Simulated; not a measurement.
# PtS2/PtS2 (1T bilayer): band gap by G0W0 on PBE, part 2 of 2

Wanted: the gap of PtS2/PtS2 (1T bilayer) with a many-body correction, and the time that it takes.

PBE, then G0W0 on it, plane waves, PAW. Known limits of the many-body steps: finite bands, screening cutoff and k mesh; no spin-orbit coupling in G0W0; no spin polarisation.

So far. Step 3 (The PBE band structure): Over mesh and path the gap is 1.036 eV, from k = (0.067, 0.067, 0.000) to k = (0.250, 0.000, 0.000). The least direct gap found is 1.395 eV, at k = (0.200, 0.000, 0.000). On the 6×6×1 mesh alone the same run gives 1.320 eV, so that mesh misses an edge of PBE: 1.320 − 1.036 = +0.284 eV.

## (4) G0W0 on the 6×6×1 mesh

G0W0 replaces the xc potential by a self-energy built once from the orbitals of the start. Levels are corrected in the window of bands that the input names, at points of the mesh.

This step: G0W0 on PBE, plane waves, PAW; PAW set soft_1.

File input.yaml:

```yaml
crystal:
  lattice:
    - [3.5482051191, 0.0, 0.0]
    - [-1.7741025596, 3.072835771, 0.0]
    - [0.0, 0.0, 38.4]
  atoms:
    - { symbol: Pt, position: [0.0, 0.0, 0.4332705896] }
    - { symbol: S, position: [0.3333333333, 0.6666666667, 0.4651733962] }
    - { symbol: S, position: [0.6666666667, 0.3333333333, 0.4009256785] }
    - { symbol: Pt, position: [0.3333333333, 0.6666666667, 0.5667712409] }
    - { symbol: S, position: [0.0, 0.0, 0.5990743215] }
    - { symbol: S, position: [0.6666666667, 0.3333333333, 0.53471209] }
  periodic: [true, true, false]
kpoints:
  mp_grid: { grid: [6, 6, 1] }
hamiltonian:
  xc: pbe
  pseudopotentials: { kind: paw, paw: { folder: soft_1 } }
scf:
  occupations: { method: fixed }
  convergence: { dr2_threshold: 1.0e-10 }
gw:
  n_empty_bands: 617
  ecut_chi: 75.0
  qp_bands: [v2, c2]
  qp_kpoints: band_edges
  screening: { model: contour_deformation }
```

Started as:

```bash
dft run input.yaml --threads 4 --pin off --max-ram 17510MiB --backend cpu --events-out ev --progress --plain --runs-dir out
```

Numbers of over 12 decimals in the logs are rounded to 6 here.

The program printed:

```text
[...]
Crystal: 6 atoms, lattice volume = 418.677 Å³
Basis set: ecut = 420 eV, 8067 PW (Γ)
Bands: 36, of which v1, the nominal top of the filled ones, is band 30 counted from 1 (29 counted from 0)
Symmetry: 6 space group operations
[...]
k-points: 7 of 36 (time reversal used)
[...]
SCF iter   1: F=—  HF=-28662.432178 eV  |F-HF|=—  |Δ(HF+E_count)|=         —  Δρ=5.22e-2  dr2=1.39e1  ethr=3.10e-3  ⟨swp⟩=7.4  Hψ=1435  notcnv=0  defer=20
[...]
SCF iter  16: F=-28659.801147 eV  HF=-28659.801147 eV  |F-HF|=1.16e-10  |Δ(HF+E_count)|=  1.09e-11  Δρ=4.79e-8  dr2=1.86e-11  ethr=1.00e-12  ⟨swp⟩=23.0  Hψ=1737  notcnv=0
SCF 1 converged in 16 iterations: F = -28659.801147 eV  dr2 = 1.86e-11
[...]
G₀W₀ screening: q 1/7
[... further progress lines ...]
SCF converged after 16 iterations
Free energy (F): -28659.801147 eV
[...]
Internal energy: -28659.801147 eV  (E = F + TS)
E sigma→0 (E₀):  -28659.801147 eV
Fermi energy:    -5.802429 eV
[...]
--- Band table (eV; the first three rows and the last of 7) ---
  k-point 0: bands = [... 26 lower, -6.7405, -6.5629, -6.5629, -6.1022, -3.2641, -3.2641, -3.0307, -3.0307, ... 2 higher]
  k-point 1: bands = [... 26 lower, -6.5916, -6.4866, -6.4267, -5.8024, -4.3264, -4.1124, -3.6299, -3.3361, ... 2 higher]
  k-point 2: bands = [... 26 lower, -7.3161, -7.1248, -6.9986, -6.5924, -4.4031, -3.7953, -3.7032, -3.3435, ... 2 higher]
  k-point 6: bands = [... 26 lower, -7.2650, -7.1301, -6.9684, -6.9552, -4.4823, -4.2774, -4.1623, -3.7952, ... 2 higher]
--- G₀W₀: contour deformation, 7 samples at zero and on the imaginary axis and 1 off it, 36 q-points, 617 empty bands' worth ---
  eigenvalues of the whole cell's RPA ε∞ on this k-mesh (on a slab, of 1 + 4πα/V) = 1.2310, 5.0536, 5.0536; static W/v taken at q = 0 is 0.378621
  bands read: the sum over 647 bands ends inside a degenerate multiplet in 1 slot, whose members it reads at an even weight; the widest, k=0: bands 647 to 648 (counted from 1) at 1/2 each
  gw.qp_kpoints: band_edges: 6 of 7 stored k-points solved, in 1 pass; an edge of the gap read off the rows below is read off those points alone
    valence top: of the k-points left out ik 3 came nearest to being solved in a further pass, in band 30 (counted from 1, as in the quasiparticle table): it holds the edge there only if its correction is more favourable than any solved in that band by at least 1.775 eV; those differ by 0.099 eV
    conduction bottom: of the k-points left out ik 3 came nearest to being solved in a further pass, in band 31 (counted from 1, as in the quasiparticle table): it holds the edge there only if its correction is more favourable than any solved in that band by at least 0.840 eV; those differ by 0.080 eV
    ik  band        ε_KS         Σx   Σc(E_QP)       V_xc       Z   E_QP_lin       E_QP  E_QP is
     0    29     -6.5629   -18.3114     1.7046   -16.3987  0.7164    -6.7724    -6.7710  root
     0    30     -6.1022   -18.4263     1.6368   -16.5925  0.7159    -6.3004    -6.2993  root
     0    31     -3.2641   -16.8815    -3.2034   -20.6899  0.6965    -2.6439    -2.6592  root
     0    32     -3.2641   -16.8815    -3.2034   -20.6899  0.6965    -2.6439    -2.6592  root
     1    29     -6.4267   -21.7212     2.5689   -18.8849  0.7119    -6.6966    -6.6941  root
     1    30     -5.8024   -20.7358     1.8871   -18.6826  0.7210    -5.9692    -5.9685  root
     1    31     -4.3264   -16.3975    -2.8185   -19.7409  0.7288    -3.7928    -3.8017  root
     1    32     -4.1124   -16.3810    -2.9103   -19.8335  0.7262    -3.5599    -3.5701  root
     2    29     -6.9986   -21.8758     2.7976   -18.8066  0.7000    -7.2727    -7.2702  root
     2    30     -6.5924   -21.9032     2.6105   -19.0500  0.7094    -6.8371    -6.8350  root
     2    31     -4.4031   -17.2543    -2.9103   -20.7163  0.7272    -3.8416    -3.8514  root
     2    32     -3.7953   -16.7465    -3.1933   -20.5088  0.7127    -3.2106    -3.2263  root
     4    29     -6.4862   -20.8935     2.3621   -18.2763  0.7130    -6.7435    -6.7413  root
     4    30     -6.1721   -21.2966     2.1837   -18.9137  0.7186    -6.3725    -6.3713  root
     4    31     -4.4556   -15.9548    -2.9722   -19.4657  0.7281    -3.9076    -3.9170  root
     4    32     -4.3014   -16.4803    -3.0362   -20.0822  0.7255    -3.7249    -3.7358  root
     5    29     -6.9007   -23.3154     2.9616   -20.0917  0.7082    -7.1654    -7.1628  root
     5    30     -6.7202   -23.5092     2.9313   -20.3301  0.7106    -6.9702    -6.9679  root
     5    31     -4.3757   -16.3082    -2.9866   -19.8368  0.7255    -3.8239    -3.8338  root
     5    32     -4.1216   -16.3576    -3.1333   -20.0580  0.7202    -3.5425    -3.5545  root
     6    29     -6.9684   -25.3861     3.4665   -21.6620  0.7053    -7.2285    -7.2260  root
     6    30     -6.9552   -25.2396     3.4494   -21.5253  0.7044    -7.2229    -7.2201  root
     6    31     -4.4823   -16.7012    -3.0834   -20.3543  0.7255    -3.9018    -3.9126  root
     6    32     -4.2774   -16.2238    -3.2416   -20.0266  0.7215    -3.7048    -3.7162  root
```

Elapsed: 10 min, on 4 threads of Arm Neoverse V2, shared host; peak memory 7.4 GiB.

This step gave:

* bands summed: 647
* plane waves in the screening matrix: 673
* q-points in the mesh: 36
* G0W0 gap over the corrected points: 2.052 eV
* k of the valence top: 0, 0.1667, 0
* k of the conduction bottom: 0.1667, 0.1667, 0
* starting gap on the mesh: 1.320 eV
* Z at the valence top: 0.7210
* Z at the conduction bottom: 0.7281
* least direct G0W0 gap over the corrected points: 2.167 eV

Over 6 of 7 irreducible mesh points the G0W0 gap is 2.052 eV, from k = (0.000, 0.167, 0.000) to k = (0.167, 0.167, 0.000). The PBE gap of this run on the mesh is 1.320 eV. Other states bound it: the two that bound the G0W0 gap lie 1.347 eV apart in PBE, so state for state the correction is 2.052 − 1.347 = +0.705 eV, while gap against gap it is 2.052 − 1.320 = +0.732 eV.

Labels follow the order of the start: v1 is the top filled band, c1 the lowest empty one; levels that stay degenerate share a row, the window can cut a multiplet, doubted levels are not marked in this list, bands outside the window were not corrected, and the list may be a part of the corrected levels. Levels before and after the correction, in eV, zero at the valence-band top of each column:

```
           conduction bottom  valence top
Kohn-Sham               1.32         0.00
     G0W0               2.05         0.00
```

```
                        level  occupation  energy (eV)
Kohn-Sham      (0 0.167 0) v2           2       -0.624
Kohn-Sham      (0 0.167 0) v1           2        0.000
Kohn-Sham      (0 0.167 0) c1           0        1.476
Kohn-Sham      (0 0.167 0) c2           0        1.690
Kohn-Sham  (0.167 0.167 0) v2           2       -0.684
Kohn-Sham  (0.167 0.167 0) v1           2       -0.370
Kohn-Sham  (0.167 0.167 0) c1           0        1.347
Kohn-Sham  (0.167 0.167 0) c2           0        1.501
     G0W0      (0 0.167 0) v2           2       -0.726
     G0W0      (0 0.167 0) v1           2        0.000
     G0W0      (0 0.167 0) c1           0        2.167
     G0W0      (0 0.167 0) c2           0        2.398
     G0W0  (0.167 0.167 0) v2           2       -0.773
     G0W0  (0.167 0.167 0) v1           2       -0.403
     G0W0  (0.167 0.167 0) c1           0        2.052
     G0W0  (0.167 0.167 0) c2           0        2.233
```

The parts of the quasiparticle energy for the two states that bound the G0W0 gap, in eV on the run's own scale (QP = start + Σx + Σc − Vxc, with Σc at the quasiparticle energy):

```
             edge                      k  band   start       Σx      Σc      Vxc      Z      QP
      valence top  (0.000, 0.167, 0.000)    30  −5.802  −20.736   1.887  −18.683  0.721  −5.968
conduction bottom  (0.167, 0.167, 0.000)    31  −4.456  −15.955  −2.972  −19.466  0.728  −3.917
```

## (5) Spin-orbit coupling

This run has two-component orbitals with spin-orbit coupling.

This step: DFT, PBE with spin-orbit coupling, plane waves, PAW; PAW set soft_1.

Edit input.yaml of step 4 so:

```diff
@@ -15,13 +15,23 @@
   mp_grid: { grid: [6, 6, 1] }
+  band_path:
+    path:
+      - [0.0, 0.0, 0.0]
+      - [0.5, 0.0, 0.0]
+      - [0.3333333333, 0.3333333333, 0.0]
+      - [0.0666666667, 0.0666666667, 0.0]
+      - [0.25, 0.0, 0.0]
+      - [0.2, 0.0, 0.0]
+    npoints: 1
 hamiltonian:
   xc: pbe
-  pseudopotentials: { kind: paw, paw: { folder: soft_1 } }
+  pseudopotentials: { kind: paw_fr, paw: { folder: soft_1 } }
 scf:
-  occupations: { method: fixed }
-  convergence: { dr2_threshold: 1.0e-10 }
-gw:
-  n_empty_bands: 617
-  ecut_chi: 75.0
-  qp_bands: [v2, c2]
-  qp_kpoints: band_edges
-  screening: { model: contour_deformation }
+  occupations: { method: fermi_dirac, width: 0.02 }
+  n_extra_bands: 12
+magnetization:
+  noncollinear: true
+  spin_orbit: true
+output:
+  eigenvalues: true
+  forces: true
+  stress: true
```

The program printed:

```text
[...]
non-collinear run that drives no moment, with spin-orbit: no starting moment large enough to seed its density (crystal.atoms[].spin), no starting occupations that ask for one, no magnetisation constraint and no magnetic field, so the semilocal B_xc is pinned to zero
Crystal: 6 atoms, lattice volume = 418.677 Å³
Basis set: ecut = 420 eV, 8067 PW (Γ), exchange–correlation on 48×48×540 points (8 copies of the dense FFT grid, shifted against one another)
Bands: 72, of which v1, the nominal top of the filled ones, is band 60 counted from 1 (59 counted from 0)
Symmetry: 6 space group operations + 6 with time reversal
[...]
k-points: 7 of 36 (time reversal used)
Projection manifold: j_resolved (fully-relativistic pseudo-atomic orbitals)
[...]
SCF iter   1: F=—  HF=-28732.117086 eV  |F-HF|=—  |Δ(HF+E_count)|=         —  Δρ=5.36e-2  dr2=1.53e1  dr2_m=0.00e0 (ungated)  ethr=3.10e-3  |M|=0.00e0 ∫|m|=0.00e0 μB  |m|>n=0.0e0 m-floor=0.0e0 τ_xc=0.0e0  β_m=0.30  ⟨swp⟩=20.9  Hψ=4361  notcnv=0
[...]
spin=Noncollinear: Resta preconditioning applied to the charge; magnetization (m_x, m_y, m_z) channels mix plain (no charge-response kernel on spin).
SCF iter   2: F=—  HF=-28729.259855 eV  |F-HF|=—  |Δ(HF+E_count)|=    2.86e0  Δρ=1.85e-2  dr2=4.97e-1  dr2_m=0.00e0 (ungated)  ethr=3.10e-3  |M|=0.00e0 ∫|m|=0.00e0 μB  |m|>n=0.0e0 m-floor=0.0e0 τ_xc=0.0e0  β_m=0.32  ⟨swp⟩=4.4  Hψ=1488  notcnv=0  defer=28
[...]
SCF iter  13: F=-28729.201898 eV  HF=-28729.201898 eV  |F-HF|=1.09e-8  |Δ(HF+E_count)|=   3.63e-8  Δρ=1.13e-6  dr2=2.65e-8  dr2_m=0.00e0 (ungated)  ethr=1.67e-10  |M|=0.00e0 ∫|m|=0.00e0 μB  |m|>n=0.0e0 m-floor=0.0e0 τ_xc=0.0e0  ⟨swp⟩=22.1  Hψ=3354  notcnv=0
SCF 1 converged in 13 iterations: F = -28729.201898 eV  dr2 = 2.65e-8
[...]
SCF converged after 13 iterations
Magnetization: |M| = 0.0000 μB,  M = (+0.0000, +0.0000, +0.0000) μB
Absolute magnetization: 0.0000 μB (∫|m|)
  site 0: m = (+0.0000, +0.0000, +0.0000) μB, |m| = 0.0000 μB  (R = 0.98 Å)
  site 1: m = (+0.0000, +0.0000, +0.0000) μB, |m| = 0.0000 μB  (R = 0.98 Å)
  site 2: m = (+0.0000, +0.0000, +0.0000) μB, |m| = 0.0000 μB  (R = 0.99 Å)
  site 3: m = (+0.0000, +0.0000, +0.0000) μB, |m| = 0.0000 μB  (R = 0.99 Å)
  site 4: m = (+0.0000, +0.0000, +0.0000) μB, |m| = 0.0000 μB  (R = 0.99 Å)
  site 5: m = (+0.0000, +0.0000, +0.0000) μB, |m| = 0.0000 μB  (R = 0.99 Å)
Free energy (F): -28729.201898 eV
[...]
Internal energy: -28729.201898 eV  (E = F + TS)
E sigma→0 (E₀):  -28729.201898 eV
Fermi energy:    -5.129599 eV
[...]
--- Forces (eV/Å), atoms counted from 1 ---
  atom   1  Pt    -0.00000000    -0.00000000    -0.11015190
  atom   2  S     -0.00000000     0.00000000    -0.02770396
  atom   3  S      0.00000000    -0.00000000    -0.11504775
  atom   4  Pt     0.00000000    -0.00000000     0.10363713
  atom   5  S      0.00000000    -0.00000000     0.11708590
  atom   6  S     -0.00000000     0.00000000     0.03221389
  max |Σ_I F_I| component: 3.33e-5 eV/Å
--- 2D stress c σ (N/m, compression-positive) ---
        3.172224       0.000000       0.000000
        0.000000       3.172224       0.000000
        0.000000       0.000000       0.000000
  P = ½ c Tr σ = 3.1722 N/m
--- Band table (eV; the first three rows and the last of 7) ---
  k-point 0: bands = [... 56 lower, -6.4742, -6.4742, -6.0993, -6.0993, -3.3867, -3.3867, -3.1572, -3.1572, ... 8 higher]
  k-point 1: bands = [... 56 lower, -6.3590, -6.3260, -5.7928, -5.7922, -4.3333, -4.2999, -4.1259, -4.0955, ... 8 higher]
  k-point 2: bands = [... 56 lower, -6.8860, -6.8718, -6.5384, -6.5108, -4.3816, -4.3707, -3.8005, -3.7976, ... 8 higher]
  k-point 6: bands = [... 56 lower, -7.0294, -6.9261, -6.8719, -6.8652, -4.4947, -4.4102, -4.3093, -4.2074, ... 8 higher]
```

Run time: 37 s. Hardware: 4 threads; peak memory 2.2 GiB; 2.4 min of CPU time.

This step gave:

| Quantity | Value |
| --- | --- |
| gap | 1.053 eV |
| valence top at | k = (0.067, 0.067, 0.000) |
| conduction bottom at | k = (0.250, 0.000, 0.000) |
| least direct gap | 1.381 eV |
| cell height | 38.4 Å |
| thickness between outer atoms | 7.609 Å |
| ionisation potential (top face) | 5.678 eV |
| electron affinity (top face) | 4.624 eV |

Over mesh and listed points the gap is 1.053 eV, from k = (0.067, 0.067, 0.000) to k = (0.250, 0.000, 0.000). The least direct gap found is 1.381 eV, at k = (0.200, 0.000, 0.000). On the 6×6×1 mesh alone the same run gives 1.298 eV, so that mesh misses an edge of PBE+SOC: 1.298 − 1.053 = +0.245 eV. PBE+SOC against PBE: 1.053 − 1.036 = +0.017 eV, with the same mesh, set of files (read in its fully relativistic form for the spin-orbit run) and cutoff, and both edges at the same k points. The spin-orbit run sees mesh and listed points alone, so its gap is an upper bound: the coupling can move an edge off these points, the more so as this crystal has no centre of inversion, and the change over the zone, its sign included where it is small, is not known.

## (6) The runs together

Each gap is the least one over the points named; times are wall times on shared hosts, not benchmarks. A G0W0 time includes the run's own self-consistent start. Runs with listed points see these and the mesh alone, so an edge that moves elsewhere is missed. Rows marked * are further runs, not shown as steps, whose inputs differ from the G0W0 step on the same start in the columns given; solver thresholds can differ too.

```
    level   mesh       files, cutoff  bands summed, screening                          points  gap (eV)            valence top      conduction bottom  least direct gap (eV)     time
      PBE  6×6×1  soft_1 PAW, 420 eV                        -                   mesh and path     1.036  (0.067, 0.067, 0.000)  (0.250, 0.000, 0.000)                  1.395    8.2 s
  PBE+SOC  6×6×1  soft_1 PAW, 420 eV                        -          mesh and listed points     1.053  (0.067, 0.067, 0.000)  (0.250, 0.000, 0.000)                  1.381     37 s
G0W0@PBE*  6×6×1  soft_1 PAW, 420 eV               279, 41 eV  6 of 7 irreducible mesh points     1.990  (0.000, 0.167, 0.000)  (0.167, 0.167, 0.000)                  2.108  2.2 min
 G0W0@PBE  6×6×1  soft_1 PAW, 420 eV               647, 75 eV  6 of 7 irreducible mesh points     2.052  (0.000, 0.167, 0.000)  (0.167, 0.167, 0.000)                  2.167   10 min
```

## (7) Summary of results

| Property | Result |
| --- | --- |
| PBE gap over mesh and path | 1.036 eV, from k = (0.067, 0.067, 0.000) to k = (0.250, 0.000, 0.000) |
| G0W0@PBE gap over 6 of 7 irreducible mesh points | 2.052 eV, from k = (0.000, 0.167, 0.000) to k = (0.167, 0.167, 0.000) |
| PBE+SOC gap over mesh and listed points | 1.053 eV |
| GW settings | 6×6×1 mesh, 617 empty bands, screening to 75 eV, PAW set soft_1 files |
| known limits | finite bands, screening cutoff and k mesh; no spin-orbit coupling in G0W0; no spin polarisation |

What this shows: Over 6 of 7 irreducible mesh points the G0W0 gap is 2.052 eV, from k = (0.000, 0.167, 0.000) to k = (0.167, 0.167, 0.000). The PBE gap of this run on the mesh is 1.320 eV. Other states bound it: the two that bound the G0W0 gap lie 1.347 eV apart in PBE, so state for state the correction is 2.052 − 1.347 = +0.705 eV, while gap against gap it is 2.052 − 1.320 = +0.732 eV. The valence state moves by −5.968 − (−5.802) = −0.166 eV and the conduction state by −3.917 − (−4.456) = +0.539 eV, on the run's own scale; with 279 bands the edge states move by +0.145 and +0.789 eV, so the split between the edges depends on the bands and cutoff. Over mesh and path, PBE puts the valence top at k = (0.067, 0.067, 0.000) and conduction bottom at k = (0.250, 0.000, 0.000), where no G0W0 correction was computed. The G0W0 gap over the whole zone is therefore not known from this run; at its settings it can only be equal to or under the 2.052 eV found, and no correction is carried over from another point. For the start itself the gap is 1.036 eV over mesh and path and 1.320 eV on the mesh of the G0W0 run. From 279 bands and 41 eV to 647 bands and 75 eV the gap moves by 2.052 − 1.990 = +0.062 eV; bands and screening cutoff rise together, so their parts are not told apart. Two runs can't test a law of convergence, so the limit is not known. PBE+SOC against PBE: 1.053 − 1.036 = +0.017 eV, with the same mesh, set of files (read in its fully relativistic form for the spin-orbit run) and cutoff, and both edges at the same k points. The spin-orbit run sees mesh and listed points alone, so its gap is an upper bound: the coupling can move an edge off these points, the more so as this crystal has no centre of inversion, and the change over the zone, its sign included where it is small, is not known. What spin-orbit coupling does to the G0W0 levels was not computed, so no sum with the G0W0 gap is formed. The G0W0 runs are scalar-relativistic. The runs have no spin polarisation, and the cell holds Pt; whether a magnetic state lies lower is not shown here. Where d states form a band edge, one-shot GW is known to depend on its start; the orbital character of the edges was not analysed here. No pair of G0W0 runs that differ in the mesh alone is shown (6×6×1 is a supercell whose nearest images lie 21 Å apart), so the error from the mesh is not known here. G0W0 is shown with one set of atomic data (soft_1 PAW), so the error from the files is not known here.

[Paths, hosts, dates, memory and timing lines, banners, echoed tables and standing remarks are left out of the program output.]

[Logs are printed without paths, hosts, clocks, repeated set-up lines and the standing remarks that a program may print on its own settings, such as how far it seeks lower states.]

[Runs of the session that timed out or met a known fault of the program may be left out.]

[Cells called generated may have been cut or substituted from an entry of the Crystallography Open Database or the Materials Project.]

[Hosts, paths, dates, database ids (printed as entryN), source tags and the programs' standing remarks are cut or masked in the printed files.]
